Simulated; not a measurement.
# Structural relaxation of a frame of liquid K2CO3 from 1100 K (108 atoms), part 3 of 3

Aim: bring a frame of liquid K2CO3 from 1100 K (108 atoms) to a nearby minimum of the energy and see what moves.

Kohn-Sham DFT, LDA, PAW (set soft_2), plane waves.

The cell: 18 C, 54 O and 36 K. The network of bonds at the start is that of the classical potential that made the cell. Sampling is at Γ alone, for a cell whose shortest periodic width is 13 Å.

So far, density (g/cm³): step 4 (distances and neighbours after relaxation) 1.93.

### Step 5. Single point at the relaxed geometry

One more single point at the end of the walk gives the fuller output and checks the residual forces.

The input, input.yaml:

```yaml
crystal:
  lattice:
    - [12.89176, 0.0, 0.0]
    - [0.0, 12.89176, 0.0]
    - [0.0, 0.0, 12.89176]
  atoms:
    - { symbol: C, position: [0.24988, 0.38755, 0.68559] }
    - { symbol: O, position: [0.15883, 0.35996, 0.65535] }
    - { symbol: O, position: [0.31531, 0.31898, 0.71716] }
    - { symbol: O, position: [0.27762, 0.48454, 0.68289] }
    - { symbol: C, position: [0.85142, 0.64664, 0.99034] }
    - { symbol: O, position: [0.81056, 0.73639, 0.00928] }
    - { symbol: O, position: [0.83101, 0.59922, 0.90542] }
    - { symbol: O, position: [0.9131, 0.60513, 0.05821] }
    - { symbol: C, position: [0.84859, 0.15889, 0.13455] }
    - { symbol: O, position: [0.88221, 0.24543, 0.09535] }
    - { symbol: O, position: [0.76218, 0.12112, 0.1016] }
    - { symbol: O, position: [0.90075, 0.11234, 0.20595] }
    - { symbol: C, position: [0.79657, 0.09527, 0.60615] }
    - { symbol: O, position: [0.71099, 0.09726, 0.55482] }
    - { symbol: O, position: [0.80067, 0.05302, 0.69687] }
    - { symbol: O, position: [0.87922, 0.13529, 0.56485] }
    - { symbol: C, position: [0.01564, 0.02063, 0.91436] }
    - { symbol: O, position: [0.02461, 0.10357, 0.85926] }
    - { symbol: O, position: [0.92641, 0.97482, 0.92149] }
    - { symbol: O, position: [0.09464, 0.98284, 0.96249] }
    - { symbol: C, position: [0.30566, 0.94109, 0.61748] }
    - { symbol: O, position: [0.31854, 0.84159, 0.61758] }
    - { symbol: O, position: [0.38655, 0.00013, 0.6239] }
    - { symbol: O, position: [0.21406, 0.97975, 0.60948] }
    - { symbol: C, position: [0.31997, 0.93597, 0.27765] }
    - { symbol: O, position: [0.24812, 0.9609, 0.21183] }
    - { symbol: O, position: [0.31015, 0.85522, 0.3347] }
    - { symbol: O, position: [0.40371, 0.9907, 0.28285] }
    - { symbol: C, position: [0.63429, 0.40015, 0.88849] }
    - { symbol: O, position: [0.60925, 0.48098, 0.8356] }
    - { symbol: O, position: [0.72883, 0.36588, 0.88884] }
    - { symbol: O, position: [0.56497, 0.35295, 0.94322] }
    - { symbol: C, position: [0.23863, 0.265, 0.06983] }
    - { symbol: O, position: [0.2559, 0.16784, 0.04802] }
    - { symbol: O, position: [0.18449, 0.28674, 0.15097] }
    - { symbol: O, position: [0.27775, 0.33507, 0.01118] }
    - { symbol: C, position: [0.54654, 0.98122, 0.95021] }
    - { symbol: O, position: [0.61296, 0.92625, 0.89927] }
    - { symbol: O, position: [0.4721, 0.02712, 0.90114] }
    - { symbol: O, position: [0.55319, 0.9905, 0.04957] }
    - { symbol: C, position: [0.19101, 0.30274, 0.40354] }
    - { symbol: O, position: [0.14057, 0.21711, 0.41188] }
    - { symbol: O, position: [0.29063, 0.30204, 0.41216] }
    - { symbol: O, position: [0.14297, 0.38831, 0.38542] }
    - { symbol: C, position: [0.53983, 0.31187, 0.28515] }
    - { symbol: O, position: [0.50982, 0.38996, 0.3394] }
    - { symbol: O, position: [0.62909, 0.26994, 0.29965] }
    - { symbol: O, position: [0.4807, 0.27435, 0.21201] }
    - { symbol: C, position: [0.68382, 0.82762, 0.31622] }
    - { symbol: O, position: [0.63631, 0.74624, 0.28131] }
    - { symbol: O, position: [0.63546, 0.91485, 0.32002] }
    - { symbol: O, position: [0.77915, 0.82137, 0.34478] }
    - { symbol: C, position: [0.62129, 0.72525, 0.63848] }
    - { symbol: O, position: [0.56095, 0.78417, 0.6924] }
    - { symbol: O, position: [0.71102, 0.70098, 0.67604] }
    - { symbol: O, position: [0.59109, 0.6907, 0.54989] }
    - { symbol: C, position: [0.29347, 0.61687, 0.36548] }
    - { symbol: O, position: [0.35124, 0.61009, 0.28478] }
    - { symbol: O, position: [0.33255, 0.60143, 0.45683] }
    - { symbol: O, position: [0.19587, 0.63741, 0.35609] }
    - { symbol: C, position: [0.31267, 0.72491, 0.95062] }
    - { symbol: O, position: [0.37139, 0.78342, 0.00724] }
    - { symbol: O, position: [0.21555, 0.71614, 0.97287] }
    - { symbol: O, position: [0.35068, 0.67805, 0.87032] }
    - { symbol: C, position: [0.01491, 0.76265, 0.66234] }
    - { symbol: O, position: [0.95973, 0.82424, 0.60612] }
    - { symbol: O, position: [0.06918, 0.69051, 0.6195] }
    - { symbol: O, position: [0.0157, 0.77405, 0.76171] }
    - { symbol: C, position: [0.87433, 0.47064, 0.42842] }
    - { symbol: O, position: [0.88049, 0.55885, 0.38146] }
    - { symbol: O, position: [0.84478, 0.46414, 0.52366] }
    - { symbol: O, position: [0.90003, 0.38737, 0.37892] }
    - { symbol: K, position: [0.58118, 0.08062, 0.2263] }
    - { symbol: K, position: [0.0929, 0.07434, 0.13719] }
    - { symbol: K, position: [0.45423, 0.20524, 0.00771] }
    - { symbol: K, position: [0.40394, 0.41767, 0.51229] }
    - { symbol: K, position: [0.7417, 0.28264, 0.46179] }
    - { symbol: K, position: [0.4003, 0.45331, 0.866] }
    [... 24 atom lines left out ...]
    - { symbol: K, position: [0.81173, 0.6665, 0.22218] }
    - { symbol: K, position: [0.02408, 0.79121, 0.95546] }
    - { symbol: K, position: [0.53575, 0.6017, 0.37497] }
    - { symbol: K, position: [0.30761, 0.16178, 0.26574] }
    - { symbol: K, position: [0.67956, 0.30413, 0.10154] }
    - { symbol: K, position: [0.19474, 0.21539, 0.85275] }
kpoints:
  mp_grid: { grid: [1, 1, 1] }
hamiltonian:
  xc: lda
scf:
  occupations: { method: fixed }
output:
  forces: true
  stress: true
  populations: intrinsic
  dos:
    method: { smearing: { sigma: 0.08 } }
    de: 0.1
    projected: { site_lists: { C: [C], K: [K], O: [O] } }
  eigenvalues: true
  write_density: true
  write_potential: true
  volumetric_format: npy
```

Run with:

```
$ dft run input.yaml --threads 4 --pin off --max-ram 8192MiB --backend cpu --events-out ev --progress --plain --runs-dir out
```

Numbers of over 12 decimals in the logs are rounded to 6 here.

The program printed:

```text
[...]
Crystal: 108 atoms, lattice volume = 2142.578 Å³
Basis set: ecut = 420 eV, 41923 PW (Γ)
Bands: 468, of which v1, the nominal top of the filled ones, is band 360 counted from 1 (359 counted from 0)
Symmetry: 1 space group operations
[...]
k-points: 1
[...]
SCF iter   1: F=—  HF=-88275.474633 eV  |F-HF|=—  |Δ(HF+E_count)|=         —  Δρ=9.54e-3  dr2=1.62e0  ethr=1.77e-3  ⟨swp⟩=6.0  Hψ=1789  notcnv=0  defer=105
[...]
SCF iter  10: F=-88275.034345 eV  HF=-88275.034345 eV  |F-HF|=6.24e-8  |Δ(HF+E_count)|=   5.85e-7  Δρ=2.00e-6  dr2=9.89e-8  ethr=1.39e-11  ⟨swp⟩=21.0  Hψ=4524  notcnv=0
SCF 1 converged in 10 iterations: F = -88275.034345 eV  dr2 = 9.89e-8
[...]
SCF converged after 10 iterations
Free energy (F): -88275.034345 eV
[...]
Internal energy: -88275.034345 eV  (E = F + TS)
E sigma→0 (E₀):  -88275.034345 eV
Fermi energy:    2.211995 eV
[...]
--- Forces (eV/Å), atoms counted from 1 ---
  atom   1  C      0.02292581    -0.02118789     0.00581956
  atom   2  O     -0.00073781    -0.00108473     0.00164231
  atom   3  O     -0.02159111     0.00638378    -0.00818267
  atom   4  O     -0.00165122     0.01442282    -0.00282017
  atom   5  C     -0.00389530     0.00532785    -0.01190603
  atom   6  O      0.00161789    -0.00294479     0.00110953
  atom   7  O      0.00312525     0.00196584     0.00897894
  atom   8  O      0.00073202    -0.00561859     0.00289938
  atom   9  C     -0.00267025    -0.00174733    -0.00666980
  atom  10  O      0.00247894     0.00004228     0.00275825
  atom  11  O     -0.00054204    -0.00025186    -0.00004258
  atom  12  O      0.00130006    -0.00118756     0.00305462
  atom  13  C      0.00234201     0.00380204     0.00180028
  atom  14  O      0.00193650    -0.00100521     0.00035588
[...]
atom 107  K     -0.00064937     0.00152823    -0.00013627
  atom 108  K      0.00055798    -0.00187420    -0.00331694
  max |Σ_I F_I| component: 3.16e-4 eV/Å
--- Stress (GPa, compression-positive) ---
       -1.716037       0.035929       0.064305
        0.035929      -1.556067       0.177703
        0.064305       0.177703      -2.166256
  P = ⅓ Tr σ = -1.8128 GPa (-18.128 kbar)
--- Band table (eV) ---
[...]
--- intrinsic populations: 108 sites ---
  site symbol       q [e]
     0      C      3.4229
     1      O      6.7426
     2      O      6.7456
[...]
107      K      8.1397
  spilling = -0.000000 (of n_electrons = 720.000000)
```

Wall time 48 s (4 threads of AMD EPYC 7R43, shared host); peak memory 2.7 GiB; 3 min of CPU time.

Read from the output:

```
free energy                                      : -88275.0343 eV
free energy per atom                             : -817.3614 eV/atom
SCF cycles                                       : 10
pressure                                         : -1.813 GPa
r.m.s. force component                           : 0.00589 eV/Å
longest force                                    : 0.03198 eV/Å
Fermi energy                                     : 2.212 eV
gap (highest filled to lowest empty level) : 2.764 eV
```

Intrinsic-atomic-orbital charges by element and coordination:

```
element  coordination  atoms  mean charge (e)  spread   least    most
      C           all     18            0.591  0.0094   0.574   0.608
      K           all     36            0.845  0.0108   0.827   0.866
      K             4      2            0.863  0.0012   0.862   0.865
      K             5     11            0.849    0.01   0.830   0.865
      K             6     20            0.840  0.0092   0.827   0.866
      K             7      3            0.843  0.0058   0.835   0.850
      O           all     54            -0.76  0.0156  -0.800  -0.726
      O             4     17           -0.755  0.0129  -0.780  -0.739
      O             5     32           -0.760  0.0147  -0.780  -0.726
      O             6      5           -0.776  0.0187  -0.800  -0.745
```

States in the cell by windows of 1 eV, zero at the Fermi level; the larger projections on atomic orbitals stand beside the total:

| from (eV) | to (eV) | total | O p | K s | C p | O s | K p |
| --- | --- | --- | --- | --- | --- | --- | --- |
| -18 | -17 | 4.5 | 0.1 | 0.0 | 1.3 | 3.0 | 0.0 |
| -17 | -13 | 0.0 | 0.0 | 0.0 | 0.0 | 0.0 | 0.0 |
| -13 | -12 | 125.0 | 2.0 | 0.4 | 0.3 | 0.2 | 121.9 |
| -12 | -11 | 91.0 | 1.2 | 0.2 | 0.2 | 0.2 | 89.2 |
| -11 | -8 | 0.0 | 0.0 | 0.0 | 0.0 | 0.0 | 0.0 |
| -8 | -7 | 27.4 | 14.8 | 0.8 | 0.1 | 8.1 | 0.6 |
| -7 | -6 | 11.7 | 6.4 | 0.3 | 1.0 | 2.8 | 0.3 |
| -6 | -5 | 104.9 | 65.5 | 1.0 | 23.5 | 11.7 | 1.6 |
| -5 | -3 | 0.0 | 0.0 | 0.0 | 0.0 | 0.0 | 0.0 |
| -3 | -2 | 22.3 | 20.7 | 1.0 | 0.0 | 0.0 | 0.2 |
| -2 | -1 | 121.7 | 117.1 | 1.2 | 0.1 | 0.1 | 1.0 |
| -1 | 0 | 32.6 | 31.9 | 0.0 | 0.0 | 0.0 | 0.1 |
| 0 | 1 | 3.4 | 3.3 | 0.0 | 0.0 | 0.0 | 0.0 |
| 1 | 2 | 0.0 | 0.0 | 0.0 | 0.0 | 0.0 | 0.0 |
| 2 | 3 | 2.0 | 0.0 | 1.6 | 0.0 | 0.3 | 0.0 |
| 3 | 4 | 7.2 | 0.2 | 5.6 | 0.1 | 0.4 | 0.1 |
| 4 | 5 | 26.0 | 1.7 | 15.8 | 1.8 | 1.1 | 0.2 |

The curve was stored every 0.10 eV, coarse against its broadening of 0.08 eV, so these counts are rough.

With fixed occupations the program's Fermi level is the highest filled level; weight inside the gap is the broadening of levels at its edges.

Between -26 and -18 eV lie 104 more states.

The stored curve holds about 648 of the 720 electrons; the rest, give or take the few that broadening carries across the Fermi level, lie in deeper levels below its range.

The levels nearest the highest filled one (over half full), pooled over k-points and spins:

```
level less the highest filled one (eV)  occupation
                                -0.120           2
                                -0.102           2
                               -0.0872           2
                               -0.0282           2
                               -0.0221           2
                                     0           2
                                  2.76           0
                                  3.51           0
                                  3.54           0
                                  3.69           0
                                  4.00           0
                                  4.04           0
```

Valence density in the bc plane at fractional x = 0.306, with atoms of O and C and K within 0.2 Å of it. It is the smooth field of the valence electrons, not physical close to the nuclei.

Values in e/Å³, 13 rows by 16 columns, each cell a mean:
```
0.7 0.1 0.1 0.1 0.3 0.9 0.2 0.0 0.0 0.0 0.4 1.5 0.9 0.1 0.2 1.4
0.0 0.0 0.0 0.0 0.0 0.0 0.1 0.1 0.0 0.1 1.1 1.2 0.2 0.0 0.0 0.0
0.0 0.0 0.0 0.0 0.2 0.3 0.1 0.1 0.1 0.0 0.2 0.2 0.0 0.0 0.0 0.0
0.0 0.0 0.0 0.1 2.0 4.1 0.7 1.4 0.9 0.1 0.0 0.0 0.0 0.1 0.1 0.1
0.3 0.1 0.5 0.3 0.4 0.8 0.5 1.5 1.0 0.1 0.1 0.1 0.5 3.4 1.6 1.1
0.2 0.3 2.5 1.6 0.1 0.0 0.1 0.1 0.1 0.1 0.1 0.0 0.3 2.0 1.0 0.7
0.0 0.1 0.4 0.3 0.3 0.3 0.1 0.1 0.2 1.9 0.9 0.1 0.0 0.0 0.0 0.0
0.0 0.0 0.0 0.2 3.1 2.7 0.2 0.0 0.2 2.2 1.3 0.1 0.1 0.4 0.2 0.0
0.1 0.1 0.9 0.5 0.4 0.4 0.1 0.1 0.1 1.3 1.2 0.1 0.3 4.2 2.5 0.5
0.2 0.7 3.6 1.9 0.1 0.4 2.4 1.4 0.2 1.0 0.7 0.1 0.2 0.6 1.3 1.4
0.2 0.1 0.6 0.3 0.1 0.2 1.5 0.9 0.1 0.1 0.1 0.5 0.6 0.1 0.3 0.6
0.1 0.1 0.3 0.3 0.2 0.2 0.1 0.0 0.0 0.0 0.0 0.1 0.2 0.1 0.1 0.3
1.7 0.2 0.8 0.6 0.7 2.6 0.5 0.0 0.0 0.0 0.1 0.3 0.5 0.2 0.5 3.2
```
Columns run along b (12.9 Å), rows up along c (12.9 Å). Atoms in or near the plane, at fractional coordinates: O at (0.32, 0.72), C at (0.94, 0.62), O at (0.84, 0.62), C at (0.94, 0.28), O at (0.86, 0.33), O at (0.30, 0.41), C at (0.62, 0.37), C at (0.72, 0.95), K at (0.98, 0.01), K at (0.16, 0.27).

Electrostatic potential energy in the bc plane at fractional x = 0.306, with atoms of O and C and K within 0.2 Å of it. With pseudopotentials it is smooth inside the atoms' cores, unlike the true potential.

Ten even steps from '0' (-43 eV) to '9' (8 eV), each cell a mean:
```
378999999997689999999999610279998631
899999999999999999999999610279999887
999999999999999989999998556899999999
999999999999999989999998679999999999
999999999999999999999999999999999999
999999999975689999999999999999999999
999999999930048875699999999999999999
999999999963367741279998899999888778
899987678999988886799998889983123003
899862137999999999999999999983123003
999851136899999999999999999999888778
999986678999999999999889999999999999
999999999988999999996227999999999999
999999999611599999996226999999999999
999999999722599999997102799999778999
999987789998999999997102799995003789
899852147999987789998536999996212115
899720016899852137999768999999984004
999852247999840026899999987789998657
999988889999875468999999976678999999
999999999999999999999999987789999999
899999999889999999999999999999999988
379998688887689999999999999999998632
058999899972149999999999987899998300
```
Columns run along b (12.9 Å; values clipped at the 3rd and 97th percentile), rows up along c (12.9 Å). Atoms in or near the plane, at fractional coordinates: O at (0.32, 0.72), C at (0.94, 0.62), O at (0.84, 0.62), C at (0.94, 0.28), O at (0.86, 0.33), O at (0.30, 0.41), C at (0.62, 0.37), C at (0.72, 0.95), K at (0.98, 0.01), K at (0.16, 0.27).

Mean intrinsic-atomic-orbital charges: C +0.59, K +0.84, O -0.76 e. The largest share in the top eV of filled states is O p (100 % of the projected weight), and in the lowest eV of empty states K s (87 % of the projected weight).

The surroundings of K80, picked at random, nearest first, numbered as they follow in the input and with coordinates relative to it.

```
atom      x      y      z  distance (Å)  bonds  intrinsic-atomic-orbital charge (e)
 K80   0.00   0.00   0.00          0.00      6                                 0.84
 O55   0.92   0.15  -2.55          2.71      5                                -0.77
  O7   2.46  -1.16   0.41          2.75      4                                -0.74
 O30  -0.39  -2.69  -0.49          2.76      4                                -0.75
 O54  -1.02   1.22  -2.34          2.83      5                                -0.77
  O6   2.20   0.61   1.75          2.88      5                                -0.77
 C53  -0.24   0.46  -3.03          3.08      3                                 0.59
 O38  -0.35   3.06   0.33          3.09      6                                -0.75
  C5   2.73  -0.55   1.50          3.16      3                                 0.58
```

The column of bonds counts only the pairs O-K within 3.33 Å, O-C within 1.73 Å; other neighbours, such as metal atoms beside each other in a compound, aren't counted, and periodic images can show an atom twice.

### Step 6. A run with a doubtful setting

A doubtful change is made on purpose, to see how the program answers.

The input, input.yaml:

```yaml
crystal:
  lattice:
    - [12.89176, 0.0, 0.0]
    - [0.0, 12.89176, 0.0]
    - [0.0, 0.0, 12.89176]
  atoms:
    [... the 108 atom lines of step 2 ...]
kpoints:
  mp_grid: { grid: [1, 1, 1] }
hamiltonian:
  xc: lda
scf:
  occupations: { method: fixed }
  convergence: { dr2_threshold: 0.0 }
  max_iter: 75
output:
  forces: true
```

The program printed:

```text
Error: invalid value for `scf.convergence.dr2_threshold`: must be finite and > 0; got 0 eV
```

Elapsed: 0.06 s, on 4 threads; peak memory 0.04 GiB.

The program refused the input before any cycle.

The program's message: “Error: invalid value for `scf.convergence.dr2_threshold`: must be finite and > 0; got 0 eV”

The fault in the input: a threshold that can't be met (scf.convergence.dr2_threshold = 0.0). The fix is to take out scf.convergence.dr2_threshold.

### Step 7. Other settings

Changed here: scf.mixing.algorithm = "anderson", scf.mixing.beta = 0.3 and scf.mixing.ndim = 8.

input.yaml, the sections that differ from step 6:

```yaml
scf:
  occupations: { method: fixed }
  mixing: { algorithm: anderson, beta: 0.3, ndim: 8 }
output:
  forces: true
  stress: true
  populations: true
  dos:
    method: { smearing: { sigma: 0.08 } }
    de: 0.1
    projected: { site_lists: { C: [C], K: [K], O: [O] } }
  eigenvalues: true
# crystal, kpoints, hamiltonian: as in step 6
```

The program printed:

```text
[...]
Crystal: 108 atoms, lattice volume = 2142.578 Å³
Basis set: ecut = 420 eV, 41923 PW (Γ)
Bands: 468, of which v1, the nominal top of the filled ones, is band 360 counted from 1 (359 counted from 0)
Symmetry: 1 space group operations
[...]
k-points: 1
[...]
SCF iter   1: F=—  HF=-88254.343115 eV  |F-HF|=—  |Δ(HF+E_count)|=         —  Δρ=9.32e-3  dr2=1.67e0  ethr=1.77e-3  ⟨swp⟩=5.0  Hψ=1661  notcnv=0  defer=105
[...]
SCF iter  11: F=—  HF=-88253.848755 eV  |F-HF|=—  |Δ(HF+E_count)|=   5.97e-7  Δρ=2.94e-6  dr2=2.11e-7  ethr=1.15e-10  ⟨swp⟩=2.0  Hψ=679  notcnv=0  defer=102  κ⁻¹=1.0e-6(r=7)
SCF iter  12: F=-88253.848755 eV  HF=-88253.848755 eV  |F-HF|=4.93e-8  |Δ(HF+E_count)|=   1.77e-7  Δρ=1.56e-6  dr2=4.81e-8  ethr=1.39e-11  ⟨swp⟩=17.0  Hψ=3009  notcnv=0
SCF 1 converged in 12 iterations: F = -88253.848755 eV  dr2 = 4.81e-8
[...]
SCF converged after 12 iterations
Stability not checked: this state was not tested for a lower state beside it, because the mixer in use, unlike msr1, does not test its closes by its own steps (another_mixer; see scf.mixing.algorithm and scf.lower_state_search)
Free energy (F): -88253.848755 eV
[...]
Internal energy: -88253.848755 eV  (E = F + TS)
E sigma→0 (E₀):  -88253.848755 eV
Fermi energy:    3.713475 eV
[...]
Σ components = -88253.848755   (vs F -88253.848755, Δ=0.00e0)
--- Forces (eV/Å), atoms counted from 1 ---
  atom   1  C      1.71409577     1.09241639     1.58458651
  atom   2  O     -2.82474031    -1.42992866     0.13526980
  atom   3  O      0.32908796    -0.00410764    -0.56410666
  atom   4  O      1.23774273     0.52895578    -1.07346659
[...]
atom 108  K     -0.26610767     0.55749767    -0.24966924
  max |Σ_I F_I| component: 1.36e-4 eV/Å
--- Stress (GPa, compression-positive) ---
        1.469607       0.287284       0.284077
        0.287284       3.450388      -1.008564
        0.284077      -1.008564      -0.703755
  P = ⅓ Tr σ = 1.4054 GPa (14.054 kbar)
--- Band table (eV) ---
[...]
--- Löwdin populations: 108 sites ---
  site symbol       q [e]
     0      C      3.3512
     1      O      6.6517
     2      O      6.6147
[...]
107      K      8.1851
  spilling = 0.009096 (of n_electrons = 720.000000)
```

Elapsed: 46 s, on 4 threads; peak memory 2.7 GiB; 2.9 min of CPU time.

Geometry and reference: those of the single point at the start.

Forces differ from those of the single point at the start by 0.013 meV/Å r.m.s., 6.0e-4 % of their size. It took 0.69 times the reference's time, which goes against the count of work (plane waves, k-points, bands and cycles) (shared host, so rough).

### Step 8. Summary of results

| Property | Result |
| --- | --- |
| energy change in the relaxation | -196.2 meV/atom |
| r.m.s. displacement | 0.903 Å |
| largest displacement | 1.781 Å |
| free energy per atom | -817.3614 eV/atom |
| pressure | -1.813 GPa |
| r.m.s. force component | 0.00589 eV/Å |
| gap (highest filled to lowest empty level) | 2.764 eV |
| wall time of the 4 DFT runs | 21 min |

What this shows: Relaxation lowers the energy by 196 meV/atom and moves atoms by 0.90 Å r.m.s.; the r.m.s. force component goes from 2.2 to 0.0059 eV/Å, the pressure goes from 1.4 to -1.8 GPa, and the gap from 0.825 to 2.76 eV. By the final cutoffs 37 of 247 bonded pairs parted and 48 joined. First to last step the energy falls by 21.186 eV; the largest move, 1.78 Å, is that of K91, with 1 other atom within 2 % of it. The O-K bonds change most in mean length: from 2.887 Å (spread 0.229) to 2.752 Å (spread 0.163), and their number from 193 to 204. With the cutoffs above, all C atoms have 3, 56 % of K atoms have 6 and 59 % of O atoms have 5 bonded neighbours. Between filled and empty levels lie 2.76 eV (at Γ alone); a local or semilocal functional tends to put such gaps too low. In a disordered cell it changes from sample to sample and from frame to frame.

What to keep in mind: The starting topology of bonds comes from the classical model; in DFT 37 of its 247 bonded pairs passed out of the cutoffs and 48 came within them. The pressure of -1.8 GPa says that the cell would shrink at this level of theory.

[Logs are printed without paths, hosts, clocks, repeated set-up lines and the standing remarks that a program may print on its own settings, such as how far it seeks lower states.]

[Hosts, paths, dates, database ids (printed as entryN), source tags and the programs' standing remarks are cut or masked in the printed files.]
